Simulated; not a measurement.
Entries from a set of simulations; values are calculated unless marked as measured.

```cif
data_nb8n
_symmetry_space_group_name_H-M 'P 1'
_symmetry_Int_Tables_number 1
_cell_length_a 4.6669
_cell_length_b 3.3000
_cell_length_c 25.9243
_cell_angle_alpha 90.000
_cell_angle_beta 90.000
_cell_angle_gamma 90.000
_cell_volume 399.25
loop_
_atom_site_label
_atom_site_type_symbol
_atom_site_fract_x
_atom_site_fract_y
_atom_site_fract_z
_atom_site_occupancy
Nb1 Nb 0.00000 0.00000 0.32788 1
Nb2 Nb 0.50000 0.50000 0.32788 1
Nb3 Nb 0.00000 0.50000 0.41789 1
Nb4 Nb 0.50000 0.00000 0.41789 1
Nb5 Nb 0.99939 0.00714 0.50442 1
Nb6 Nb 0.50061 0.49286 0.50442 1
Nb7 Nb 0.99766 0.50442 0.59208 1
Nb8 Nb 0.50234 0.99558 0.59208 1
N9 N 0.25000 0.25000 0.63871 1
_calc_subject 'Simulated STM of Nb(110)-(rectangular two-atom cell)-N, shortbridge site'
_calc_method 'plane-wave DFT, LDA, built-in PAW; Tersoff-Hamann images (and 3 further levels or steps)'
_calc_program 'unnamed code'
_calc_settings_of_one_run 'cutoff 420 eV, 14×18×1 k-mesh, Fermi-Dirac occupations, smearing width 0.05 eV, surface Nb(110)-(rectangular two-atom cell)-N, shortbridge site, biases (-0.3, -1, -2, 0.3, 1, 2) V, heights (3, 4.5) Å'
_calc_cost '6 runs, 11 min in all on 4 threads of Arm Neoverse V2, shared host (the runs of this entry)'
_calc_notes 'This run has no spin polarisation although its electron count is odd. The program’s warnings: xc potential rough in thin density. The in-plane cell was held at the value typed in, not relaxed. Spin-orbit coupling is left out.'
_calc_work_function '5.82 eV'
_calc_filled_states_sample_bias_minus_0p3_v_setpoint_the_mean_density_at_3_a 'corrugation 0.34 Å, highest over N'
_calc_filled_states_sample_bias_minus_0p3_v_setpoint_the_mean_density_at_4p5_a 'corrugation 0.13 Å, highest over N'
_calc_filled_states_sample_bias_minus_1_v_setpoint_the_mean_density_at_3_a 'corrugation 0.30 Å, highest over N'
_calc_filled_states_sample_bias_minus_1_v_setpoint_the_mean_density_at_4p5_a 'corrugation 0.12 Å, highest over N'
_calc_filled_states_sample_bias_minus_2_v_setpoint_the_mean_density_at_3_a 'corrugation 0.29 Å, highest over N'
_calc_filled_states_sample_bias_minus_2_v_setpoint_the_mean_density_at_4p5_a 'corrugation 0.12 Å, highest over N'
_calc_empty_states_sample_bias_plus_0p3_v_setpoint_the_mean_density_at_3_a 'corrugation 0.30 Å, highest 1.4 Å off the nearest upper atom (Nb)'
_calc_empty_states_sample_bias_plus_0p3_v_setpoint_the_mean_density_at_4p5_a 'corrugation 0.20 Å, highest 1.4 Å off the nearest upper atom (Nb)'
_calc_empty_states_sample_bias_plus_1_v_setpoint_the_mean_density_at_3_a 'corrugation 0.20 Å, highest 1.4 Å off the nearest upper atom (Nb)'
_calc_empty_states_sample_bias_plus_1_v_setpoint_the_mean_density_at_4p5_a 'corrugation 0.10 Å, highest 1.4 Å off the nearest upper atom (Nb)'
_calc_empty_states_sample_bias_plus_2_v_setpoint_the_mean_density_at_3_a 'corrugation 0.19 Å, highest 1.4 Å off the nearest upper atom (Nb)'
_calc_empty_states_sample_bias_plus_2_v_setpoint_the_mean_density_at_4p5_a 'corrugation 0.12 Å, highest 1.4 Å off the nearest upper atom (Nb)'
```

```cif
data_kbe16
_symmetry_space_group_name_H-M 'P 1'
_symmetry_Int_Tables_number 1
_cell_length_a 4.5800
_cell_length_b 4.5800
_cell_length_c 25.1303
_cell_angle_alpha 90.000
_cell_angle_beta 90.000
_cell_angle_gamma 60.000
_cell_volume 456.52
loop_
_atom_site_label
_atom_site_type_symbol
_atom_site_fract_x
_atom_site_fract_y
_atom_site_fract_z
_atom_site_occupancy
Be1 Be 0.33333 0.33333 0.33824 1
Be2 Be 0.33333 0.83333 0.33824 1
Be3 Be 0.83333 0.33333 0.33824 1
Be4 Be 0.83333 0.83333 0.33824 1
Be5 Be 0.00000 0.00000 0.40963 1
Be6 Be 0.00000 0.50000 0.40963 1
Be7 Be 0.50000 0.00000 0.40963 1
Be8 Be 0.50000 0.50000 0.40963 1
Be9 Be 0.33385 0.33385 0.48134 1
Be10 Be 0.33385 0.83230 0.48134 1
Be11 Be 0.83230 0.33385 0.48134 1
Be12 Be 0.83333 0.83333 0.48105 1
Be13 Be 0.99909 0.99909 0.55278 1
Be14 Be 0.99909 0.50181 0.55278 1
Be15 Be 0.50181 0.99909 0.55278 1
Be16 Be 0.50000 0.50000 0.55530 1
K17 K 0.16667 0.16667 0.66726 1
_calc_subject 'Simulated STM of Be(0001)-(2x2)-K, fcc site'
_calc_method 'plane-wave DFT, r2SCAN, built-in PAW; Tersoff-Hamann images (and 1 further level or step)'
_calc_program 'unnamed code'
_calc_settings_of_one_run 'cutoff 500 eV, 18×18×1 k-mesh, Fermi-Dirac occupations, smearing width 0.05 eV, surface Be(0001)-(2x2)-K, fcc site, biases (-0.05, -0.4, -1.2, 0.05, 0.4, 1.2) V, heights (3, 4.5) Å'
_calc_cost '4 runs, 3 min in all on 4 threads of Arm Neoverse V2, shared host (the runs of this entry)'
_calc_notes 'The program’s warnings: published levels not confirmed, vacuum density over bound and xc potential rough in thin density. Windows of 0.1 eV or less hold few states of the mesh, so their images are sensitive to sampling. The in-plane cell was held at the value typed in, not relaxed.'
_calc_work_function '2.67 eV'
_calc_filled_states_sample_bias_minus_0p05_v_setpoint_the_mean_density_at_3_a 'corrugation 0.77 Å, highest over K'
_calc_filled_states_sample_bias_minus_0p05_v_setpoint_the_mean_density_at_4p5_a 'corrugation 0.69 Å, highest over K'
_calc_filled_states_sample_bias_minus_0p4_v_setpoint_the_mean_density_at_3_a 'corrugation 0.040 Å, highest 2.6 Å off the nearest upper atom (K)'
_calc_filled_states_sample_bias_minus_0p4_v_setpoint_the_mean_density_at_4p5_a 'corrugation 0.0027 Å, too flat to name a site'
_calc_filled_states_sample_bias_minus_1p2_v_setpoint_the_mean_density_at_3_a 'corrugation 0.032 Å, highest 2.6 Å off the nearest upper atom (K)'
_calc_filled_states_sample_bias_minus_1p2_v_setpoint_the_mean_density_at_4p5_a 'corrugation 0.0012 Å, too flat to name a site'
_calc_empty_states_sample_bias_plus_0p05_v_setpoint_the_mean_density_at_3_a 'corrugation 0.062 Å, highest 2.6 Å off the nearest upper atom (K)'
_calc_empty_states_sample_bias_plus_0p05_v_setpoint_the_mean_density_at_4p5_a 'corrugation 0.0088 Å, too flat to name a site'
_calc_empty_states_sample_bias_plus_0p4_v_setpoint_the_mean_density_at_3_a 'corrugation 0.079 Å, highest 2.6 Å off the nearest upper atom (K)'
_calc_empty_states_sample_bias_plus_0p4_v_setpoint_the_mean_density_at_4p5_a 'corrugation 0.015 Å, highest 2.6 Å off the nearest upper atom (K)'
_calc_empty_states_sample_bias_plus_1p2_v_setpoint_the_mean_density_at_3_a 'corrugation 0.14 Å, highest 2.6 Å off the nearest upper atom (K)'
_calc_empty_states_sample_bias_plus_1p2_v_setpoint_the_mean_density_at_4p5_a 'corrugation 0.039 Å, highest 2.6 Å off the nearest upper atom (K)'
```

[Logs are printed without paths, hosts, clocks, repeated set-up lines and the standing remarks that a program may print on its own settings, such as how far it seeks lower states.]

[Hosts, paths, dates, database ids (printed as entryN), source tags and the programs' standing remarks are cut or masked in the printed files.]
